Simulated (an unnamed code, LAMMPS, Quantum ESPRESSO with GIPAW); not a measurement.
# 29Si and 27Al NMR of a model of yttrium aluminosilicate glass, part 2 of 3

LAMMPS, the unnamed code and Quantum ESPRESSO with GIPAW; PBE.

So far: Making the glass; Relaxation by DFT.

### 3. Electric field gradients

Quadrupolar couplings follow from the ground-state density, with its shape near the nuclei restored by PAW, so they come from a single point.

This step: DFT, PBE, plane waves, default PAW files, scalar-relativistic, field gradients, on the relaxed atoms.

Contents of input.yaml:

```yaml
crystal:
  lattice:
    - [8.29957855, 0.0, 0.0]
    - [0.0, 8.29957855, 0.0]
    - [0.0, 0.0, 8.29957855]
  atoms:
    - { symbol: Si, position: [0.07270536, 0.53611626, 0.08662049] }
    - { symbol: Si, position: [0.02003439, 0.55587513, 0.73204733] }
    - { symbol: Si, position: [0.83264663, -0.00322867, 0.11673236] }
    - { symbol: Si, position: [0.46971112, 0.81897251, 0.70184657] }
    - { symbol: Si, position: [0.87076484, 0.07189673, 0.74237336] }
    - { symbol: Si, position: [1.01558901, 0.81775598, 0.52445504] }
    - { symbol: Si, position: [0.78497369, 0.34771909, 0.22512959] }
    - { symbol: "Y", position: [0.14923083, 0.92685725, 0.93770877] }
    - { symbol: "Y", position: [0.68318636, 0.59708953, 0.50999249] }
    - { symbol: "Y", position: [0.67620752, 0.64063549, 1.00721372] }
    - { symbol: "Y", position: [0.51952493, 0.15662187, 0.93303293] }
    - { symbol: Al, position: [0.09679078, 0.3724196, 0.40503279] }
    - { symbol: Al, position: [0.19991725, 0.03619462, 0.2809272] }
    - { symbol: Al, position: [0.23840338, 0.14557114, 0.63861845] }
    - { symbol: Al, position: [0.35560194, 0.46521173, 0.82094262] }
    - { symbol: O, position: [0.92059528, 0.66754797, 0.44661342] }
    - { symbol: O, position: [0.50191808, 0.43997713, -0.02936413] }
    - { symbol: O, position: [0.88722284, 0.95862609, 0.58121368] }
    - { symbol: O, position: [0.64467281, 0.47490324, 0.27239102] }
    - { symbol: O, position: [0.32883089, 0.96232447, 0.71786153] }
    - { symbol: O, position: [0.17526368, 0.45535214, 0.22769461] }
    - { symbol: O, position: [0.41531899, 0.6251651, 0.69808977] }
    - { symbol: O, position: [0.71637271, 0.18343387, 0.75470542] }
    - { symbol: O, position: [0.36786944, 0.27201546, 0.74313334] }
    - { symbol: O, position: [0.16789192, 0.8811981, 0.42271239] }
    - { symbol: O, position: [0.73193394, 0.84508843, 0.17443665] }
    - { symbol: O, position: [0.57752406, 0.82683759, 0.54184614] }
    - { symbol: O, position: [0.8887054, 0.45263378, 0.0842575] }
    - { symbol: O, position: [0.06087083, 0.13421779, 0.76134465] }
    - { symbol: O, position: [0.01385475, 0.04568084, 0.17216853] }
    - { symbol: O, position: [0.86874688, -0.03614348, 0.91721448] }
    - { symbol: O, position: [0.14090757, 0.4926971, 0.89511517] }
    - { symbol: O, position: [0.06522074, 0.72651586, 0.0749183] }
    - { symbol: O, position: [0.82711907, 0.55993773, 0.76470289] }
    - { symbol: O, position: [0.89600591, 0.31034862, 0.37851019] }
    - { symbol: O, position: [0.72631575, 0.17464181, 0.13370726] }
    - { symbol: O, position: [0.32276504, 1.04189848, 0.10415893] }
    - { symbol: O, position: [0.10845245, 0.44058807, 0.60310937] }
    - { symbol: O, position: [0.08195259, 0.74540901, 0.70641891] }
    - { symbol: O, position: [0.21922417, 0.19347373, 0.43007961] }
    - { symbol: O, position: [0.55403416, 0.8437708, 0.87900666] }
  symmetry: { detect: false }
kpoints:
  mp_grid: { grid: [2, 2, 2] }
scf:
  occupations: { method: fixed }
hamiltonian:
  xc: pbe
  pseudopotentials: { kind: paw, frozen_core: stored }
output:
  forces: true
  stress: true
  efg: { quadrupole_moments_barn: { Al: 0.1466, O: -0.02558 } }
```

Run with:

```
> dft run input.yaml --threads 2 --pin off --max-ram 5120MiB --backend cpu --events-out ev --progress --plain --runs-dir out
```

Output:

```text
[... set-up, SCF cycles and energies left out ...]
--- PAW observables at the nuclei: V_zz in 10²¹ V/m², potentials from the cell's mean, atoms counted from 1 ---
  atom   1  Si V_zz =    -5.176954   η = 0.6922   by run symmetry: not_imposed
            electrostatic potential = -1356.110823 V   contact ρ = none
  atom   2  Si V_zz =    +4.823939   η = 0.9699   by run symmetry: not_imposed
            electrostatic potential = -1355.679240 V   contact ρ = none
  atom   3  Si V_zz =    -5.811720   η = 0.2384   by run symmetry: not_imposed
            electrostatic potential = -1356.010284 V   contact ρ = none
  atom   4  Si V_zz =    -3.868621   η = 0.3454   by run symmetry: not_imposed
            electrostatic potential = -1356.898043 V   contact ρ = none
  atom   5  Si V_zz =    -5.565776   η = 0.5962   by run symmetry: not_imposed
            electrostatic potential = -1356.365287 V   contact ρ = none
  atom   6  Si V_zz =    +3.923120   η = 0.6434   by run symmetry: not_imposed
            electrostatic potential = -1356.490791 V   contact ρ = none
  atom   7  Si V_zz =    +3.303223   η = 0.9332   by run symmetry: not_imposed
            electrostatic potential = -1355.963677 V   contact ρ = none
  atom   8  Y  V_zz =   +12.135928   η = 0.5086   by run symmetry: not_imposed
            electrostatic potential = -5711.082371 V   contact ρ = none
  atom   9  Y  V_zz =    +9.214392   η = 0.8493   by run symmetry: not_imposed
            electrostatic potential = -5710.811320 V   contact ρ = none
  atom  10  Y  V_zz =   +12.158720   η = 0.9510   by run symmetry: not_imposed
            electrostatic potential = -5710.679187 V   contact ρ = none
  atom  11  Y  V_zz =    -8.464524   η = 0.7934   by run symmetry: not_imposed
            electrostatic potential = -5710.651444 V   contact ρ = none
  atom  12  Al V_zz =    -2.511117   η = 0.8199   by run symmetry: not_imposed   C_q = -8.9013 MHz
            electrostatic potential = -1227.281035 V   contact ρ = none
  atom  13  Al V_zz =    -3.457446   η = 0.6302   by run symmetry: not_imposed   C_q = -12.2559 MHz
            electrostatic potential = -1227.052936 V   contact ρ = none
  atom  14  Al V_zz =    +2.560596   η = 0.6210   by run symmetry: not_imposed   C_q = +9.0767 MHz
            electrostatic potential = -1226.862036 V   contact ρ = none
  atom  15  Al V_zz =    +2.791393   η = 0.7333   by run symmetry: not_imposed   C_q = +9.8949 MHz
            electrostatic potential = -1227.377965 V   contact ρ = none
  atom  16  O  V_zz =    +4.897867   η = 0.1013   by run symmetry: not_imposed   C_q = -3.0294 MHz
            electrostatic potential = -621.348917 V   contact ρ = none
  atom  17  O  V_zz =    -3.421860   η = 0.6453   by run symmetry: not_imposed   C_q = +2.1165 MHz
            electrostatic potential = -621.600873 V   contact ρ = none
  atom  18  O  V_zz =    +9.746142   η = 0.2733   by run symmetry: not_imposed   C_q = -6.0282 MHz
            electrostatic potential = -620.628758 V   contact ρ = none
  atom  19  O  V_zz =    +5.355159   η = 0.6574   by run symmetry: not_imposed   C_q = -3.3123 MHz
            electrostatic potential = -620.972497 V   contact ρ = none
  atom  20  O  V_zz =    +6.616195   η = 0.5304   by run symmetry: not_imposed   C_q = -4.0923 MHz
            electrostatic potential = -620.225382 V   contact ρ = none
  atom  21  O  V_zz =    +6.683786   η = 0.3747   by run symmetry: not_imposed   C_q = -4.1341 MHz
            electrostatic potential = -620.747397 V   contact ρ = none
  atom  22  O  V_zz =    +6.119567   η = 0.8210   by run symmetry: not_imposed   C_q = -3.7851 MHz
            electrostatic potential = -620.643302 V   contact ρ = none
  atom  23  O  V_zz =    +5.370971   η = 0.3430   by run symmetry: not_imposed   C_q = -3.3221 MHz
            electrostatic potential = -621.628860 V   contact ρ = none
  atom  24  O  V_zz =    +2.727559   η = 0.6942   by run symmetry: not_imposed   C_q = -1.6871 MHz
            electrostatic potential = -621.067269 V   contact ρ = none
  atom  25  O  V_zz =    +7.852221   η = 0.1517   by run symmetry: not_imposed   C_q = -4.8568 MHz
[...]
atom  26  O  V_zz =    +6.474701   η = 0.1165   by run symmetry: not_imposed   C_q = -4.0047 MHz
[...]
atom  27  O  V_zz =    +4.893630   η = 0.6090   by run symmetry: not_imposed   C_q = -3.0268 MHz
[...]
atom  28  O  V_zz =    +8.526643   η = 0.4991   by run symmetry: not_imposed   C_q = -5.2739 MHz
[...]
atom  29  O  V_zz =    +6.293745   η = 0.4463   by run symmetry: not_imposed   C_q = -3.8928 MHz
[...]
atom  30  O  V_zz =    +7.332191   η = 0.3172   by run symmetry: not_imposed   C_q = -4.5351 MHz
[...]
atom  31  O  V_zz =    +8.556650   η = 0.4714   by run symmetry: not_imposed   C_q = -5.2925 MHz
[...]
atom  32  O  V_zz =    -9.504337   η = 0.3076   by run symmetry: not_imposed   C_q = +5.8786 MHz
[...]
atom  33  O  V_zz =    +4.929931   η = 0.7045   by run symmetry: not_imposed   C_q = -3.0493 MHz
[...]
atom  34  O  V_zz =    +6.555892   η = 0.9490   by run symmetry: not_imposed   C_q = -4.0550 MHz
            electrostatic potential = -620.636495 V   contact ρ = none
  atom  35  O  V_zz =    +5.883234   η = 0.5463   by run symmetry: not_imposed   C_q = -3.6389 MHz
            electrostatic potential = -620.882378 V   contact ρ = none
  atom  36  O  V_zz =    +9.222564   η = 0.6320   by run symmetry: not_imposed   C_q = -5.7044 MHz
            electrostatic potential = -619.357765 V   contact ρ = none
  atom  37  O  V_zz =    +4.429959   η = 0.4186   by run symmetry: not_imposed   C_q = -2.7400 MHz
            electrostatic potential = -621.298953 V   contact ρ = none
  atom  38  O  V_zz =    +7.582586   η = 0.1958   by run symmetry: not_imposed   C_q = -4.6900 MHz
            electrostatic potential = -620.674040 V   contact ρ = none
  atom  39  O  V_zz =    -8.060740   η = 0.6978   by run symmetry: not_imposed   C_q = +4.9857 MHz
            electrostatic potential = -620.058053 V   contact ρ = none
  atom  40  O  V_zz =    -5.296699   η = 0.3864   by run symmetry: not_imposed   C_q = +3.2761 MHz
            electrostatic potential = -620.252837 V   contact ρ = none
  atom  41  O  V_zz =    +3.517209   η = 0.5585   by run symmetry: not_imposed   C_q = -2.1755 MHz
            electrostatic potential = -621.294333 V   contact ρ = none
```

Wall time 24 s (2 threads of Intel Xeon at 2.30GHz, shared host); peak memory 1.5 GiB.

The largest coupling is 12.3 MHz, on Al13 (Al[4]).

### 4. The SCF step for GIPAW

The magnetic response is built on the occupied wave functions of its own program, converged tightly since errors pass straight into the currents. One k-point at (¼, ¼, ¼) stands for the zone, which converges faster than Γ at the same cost.

A patched development version of Quantum ESPRESSO. The PAW files were made with ld1.x from the pslibrary 1.0.0 recipes, with GIPAW reconstruction switched on.

Contents of scf.in:

```
&control
  calculation = 'scf'
  prefix = 'x'
  outdir = './tmp/'
  pseudo_dir = './'
/
&system
  ibrav = 0
  nat = 41
  ntyp = 4
  ecutwfc = 50
  ecutrho = 330
  nbnd = 120
  nosym = .true.
/
&electrons
  conv_thr = 1.0d-09
  mixing_beta = 0.7
  electron_maxstep = 100
/
ATOMIC_SPECIES
  Si 28.085 Si.pbe-n-kjpaw_psl.1.0.0-gipaw.UPF
  Y 88.906 Y.pbe-spn-kjpaw_psl.1.0.0-gipaw.UPF
  Al 26.982 Al.pbe-n-kjpaw_psl.1.0.0-gipaw.UPF
  O 15.999 O.pbe-n-kjpaw_psl.1.0.0-gipaw.UPF
CELL_PARAMETERS angstrom
  8.29957855 0.00000000 0.00000000
  0.00000000 8.29957855 -0.00000000
  0.00000000 -0.00000000 8.29957855
ATOMIC_POSITIONS crystal
  Si 0.07270536 0.53611626 0.08662049
  Si 0.02003439 0.55587513 0.73204733
  Si 0.83264663 -0.00322867 0.11673236
  Si 0.46971112 0.81897251 0.70184657
  Si 0.87076484 0.07189673 0.74237336
  Si 1.01558901 0.81775598 0.52445504
  Si 0.78497369 0.34771909 0.22512959
  Y 0.14923083 0.92685725 0.93770877
  Y 0.68318636 0.59708953 0.50999249
  Y 0.67620752 0.64063549 1.00721372
  Y 0.51952493 0.15662187 0.93303293
  Al 0.09679078 0.37241960 0.40503279
  Al 0.19991725 0.03619462 0.28092720
  Al 0.23840338 0.14557114 0.63861845
  Al 0.35560194 0.46521173 0.82094262
  O 0.92059528 0.66754797 0.44661342
  O 0.50191808 0.43997713 -0.02936413
  O 0.88722284 0.95862609 0.58121368
  O 0.64467281 0.47490324 0.27239102
  O 0.32883089 0.96232447 0.71786153
  O 0.17526368 0.45535214 0.22769461
  O 0.41531899 0.62516510 0.69808977
  O 0.71637271 0.18343387 0.75470542
  O 0.36786944 0.27201546 0.74313334
  O 0.16789192 0.88119810 0.42271239
  O 0.73193394 0.84508843 0.17443665
  O 0.57752406 0.82683759 0.54184614
  O 0.88870540 0.45263378 0.08425750
  O 0.06087083 0.13421779 0.76134465
  O 0.01385475 0.04568084 0.17216853
  O 0.86874688 -0.03614348 0.91721448
  O 0.14090757 0.49269710 0.89511517
  O 0.06522074 0.72651586 0.07491830
  O 0.82711907 0.55993773 0.76470289
  O 0.89600591 0.31034862 0.37851019
  O 0.72631575 0.17464181 0.13370726
  O 0.32276504 1.04189848 0.10415893
  O 0.10845245 0.44058807 0.60310937
  O 0.08195259 0.74540901 0.70641891
  O 0.21922417 0.19347373 0.43007961
  O 0.55403416 0.84377080 0.87900666
K_POINTS crystal
  1
  0.25 0.25 0.25 1
```

Run with:

```
> mpirun -np 4 pw.x -in scf.in > scf.out
```

Output:

```text
WARNING: with nosym the typed k points are used as they stand, and they do not fill a uniform mesh. If they are an irreducible set, use K_POINTS automatic, or type the whole mesh

     bravais-lattice index     =            0
     lattice parameter (alat)  =      15.6839  a.u.
     unit-cell volume          =    3858.0222 (a.u.)^3
     number of atoms/cell      =           41
     number of atomic types    =            4
     number of electrons       =       240.00
     number of Kohn-Sham states=          120
     kinetic-energy cutoff     =      50.0000  Ry
     charge density cutoff     =     330.0000  Ry
     scf convergence threshold =      1.0E-09
     mixing beta               =       0.7000
     number of iterations used =            8  plain     mixing
     Exchange-correlation= SLA-PW-PBX-PBC
                           (   1   4   3   4   0   0   0)
[...]
Si                4.00    28.08500     Si( 1.00)
     Y                11.00    88.90600     Y ( 1.00)
     Al                3.00    26.98200     Al( 1.00)
     O                 6.00    15.99900     O ( 1.00)

     No symmetry found
[...]
number of k points=     1
[...]
Dense  grid:   390623 G-vectors     FFT dimensions: (  96,  96,  96)

     Smooth grid:   184307 G-vectors     FFT dimensions: (  72,  72,  72)

     Check: negative core charge=   -0.000003

     Initial potential from superposition of free atoms

     starting charge     239.9706, renormalised to     240.0000
     Starting wfcs are  200 randomized atomic wfcs

     Self-consistent Calculation

     iteration #  1     ecut=    50.00 Ry     beta= 0.70
     Davidson diagonalization with overlap
     ethr =  1.00E-02,  avg # of iterations =  1.0

     total energy              =   -2695.05549270 Ry
     estimated scf accuracy    <      13.33547336 Ry

     iteration #  2     ecut=    50.00 Ry     beta= 0.70
     Davidson diagonalization with overlap
     ethr =  5.56E-03,  avg # of iterations =  8.0

     total energy              =   -2702.55833099 Ry
     estimated scf accuracy    <       7.24292280 Ry

     iteration #  3     ecut=    50.00 Ry     beta= 0.70
     Davidson diagonalization with overlap
     ethr =  3.02E-03,  avg # of iterations =  2.0

     total energy              =   -2702.21156799 Ry
     estimated scf accuracy    <       1.82120302 Ry

     iteration #  4     ecut=    50.00 Ry     beta= 0.70
     Davidson diagonalization with overlap
     ethr =  7.59E-04,  avg # of iterations =  6.0

     total energy              =   -2703.62367416 Ry
     estimated scf accuracy    <       1.06614386 Ry

     iteration #  5     ecut=    50.00 Ry     beta= 0.70
     Davidson diagonalization with overlap
     ethr =  4.44E-04,  avg # of iterations =  2.0

     total energy              =   -2703.32833254 Ry
     estimated scf accuracy    <       0.42500850 Ry

     iteration #  6     ecut=    50.00 Ry     beta= 0.70
     Davidson diagonalization with overlap
     ethr =  1.77E-04,  avg # of iterations = 11.0

     total energy              =   -2703.74149721 Ry
     estimated scf accuracy    <       3.01440481 Ry

[...]
total energy              =   -2703.70439487 Ry
[...]
iteration # 31     ecut=    50.00 Ry     beta= 0.70
     Davidson diagonalization with overlap
     ethr =  5.78E-12,  avg # of iterations =  4.0

     total energy              =   -2703.70439487 Ry
     estimated scf accuracy    <          3.6E-09 Ry

     iteration # 32     ecut=    50.00 Ry     beta= 0.70
     Davidson diagonalization with overlap
     ethr =  1.50E-12,  avg # of iterations =  6.0

     total energy              =   -2703.70439487 Ry
     estimated scf accuracy    <          4.7E-09 Ry

     iteration # 33     ecut=    50.00 Ry     beta= 0.70
     Davidson diagonalization with overlap
     ethr =  1.50E-12,  avg # of iterations =  5.0

     End of self-consistent calculation
     [one-electron energies left out]

!    total energy              =   -2703.70439487 Ry
     total all-electron energy =    -37004.208683 Ry
     estimated scf accuracy    <          3.3E-10 Ry

     The total energy is the sum of the following terms:
     one-electron contribution =    -658.11971067 Ry
     hartree contribution      =     461.77202185 Ry
     xc contribution           =    -323.34560491 Ry
     ewald contribution        =    -743.40009288 Ry
     one-center paw contrib.   =   -1440.61100826 Ry

     convergence has been achieved in  33 iterations
[...]
JOB DONE.
```

[end of part 2 of 3]

[Banner, clock, file and message-heading lines were taken out of the pw.x and gipaw.x logs.]

[Logs are printed without paths, hosts, clocks, repeated set-up lines and the standing remarks that a program may print on its own settings, such as how far it seeks lower states.]

[Hosts, paths, dates, database ids (printed as entryN), source tags and the programs' standing remarks are cut or masked in the printed files.]

[Where a shifted k mesh is named, it is that of the shielding runs; field gradients and relaxations by the unnamed code can have run on the unshifted mesh.]

[This study's Quantum ESPRESSO runs used a patched development version (8.0dev).]
